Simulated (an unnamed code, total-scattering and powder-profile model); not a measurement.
## What does this PDF say?

The sample is crystalline BiB3. Simulated PDF in the usual small-box form: Gaussian pair peaks weighted by bi bj/⟨b⟩² (atomic numbers for X-rays), the baseline −4πρ₀r, resolution damping and a Fourier cut at Qmax. Settings: X-ray weights (bi = Z), Uiso Bi 0.0042, B 0.0097 Å², Qmax 24 Å⁻¹, Qdamp 0.04 Å⁻¹, Qbroad 0.02 Å⁻¹, δ₂ 0 Å², r up to 10.0 Å.

r in Å, G in Å⁻²: 0.90 -0.7, 1.05 -0.9, 1.20 -1.2, 1.35 -1.1, 1.50 -1.5, 1.65 -1.3, 1.80 -1.8, 1.95 -1.7, 2.10 -1.9, 2.25 -2.1, 2.40 -1.7, 2.55 0.0, 2.70 3.2, 2.85 -0.4, 3.00 -2.3, 3.15 -2.8, 3.30 -3.2, 3.45 -2.7, 3.60 -2.5, 3.75 12.1, 3.90 9.6, 4.05 -3.1, 4.20 -3.5, 4.35 -3.8, 4.50 -1.7, 4.65 1.7, 4.80 -0.5, 4.95 -4.2, 5.10 -4.3, 5.25 3.6, 5.40 21.6, 5.55 2.3, 5.70 -4.6, 5.85 -4.0, 6.00 -0.4, 6.15 -2.8, 6.30 -4.8, 6.45 -2.3, 6.60 8.4, 6.75 -1.0, 6.90 -4.8, 7.05 -0.2, 7.20 0.8, 7.35 -4.7, 7.50 -2.8, 7.65 2.5, 7.80 -4.9, 7.95 -3.8, 8.10 -2.3, 8.25 -4.4, 8.40 5.6, 8.55 24.3, 8.70 -0.2, 8.85 -5.2, 9.00 -4.7, 9.15 -3.8, 9.30 18.0, 9.45 9.5, 9.60 -3.0, 9.75 0.0, 9.90 -5.0

**Question.** Assign the peaks at low r and give the coordination.

| maximum (Å) | G (Å⁻²) | heaviest pairs near it |
| --- | --- | --- |
| 2.69 | 3.2 | Bi–B 2.698 Å, 12 per Bi on average |
| 3.81 | 15.5 | Bi–Bi 3.816 Å, 6 per Bi on average |

Weights bi bj/⟨b⟩² an atom pair: Bi–Bi 11.48, Bi–B 0.69, B–B 0.04.

Further pairs under 3.3 Å, not among the heaviest above: B–B 2.698 Å, 8 per B.

Below the shortest distance G follows −4πρ₀r with ρ₀ = 0.0720 Å⁻³, a slope of -0.905 Å⁻³. The cut at Qmax adds ripples of period 2π/Qmax = 0.26 Å.

The structure:

Space group Pm-3m (no. 221), a = 3.8159 Å.

```
site  atom    x    y  z
  1a    Bi    0    0  0
  3c     B  1/2  1/2  0
```

The structure is made up (other elements in a known structure type) and was relaxed with DFT (PBE) in that symmetry; it need not be stable.

Measured cost: 2.6 s on 4 threads of Arm Neoverse V2, shared host (unnamed code, cell relaxation, PBE, BiB3, 4 atoms, k-mesh 8×8×8, cutoff 420 eV).

[Logs are printed without paths, hosts, clocks, repeated set-up lines and the standing remarks that a program may print on its own settings, such as how far it seeks lower states.]

[A formula made up here can match a known compound.]
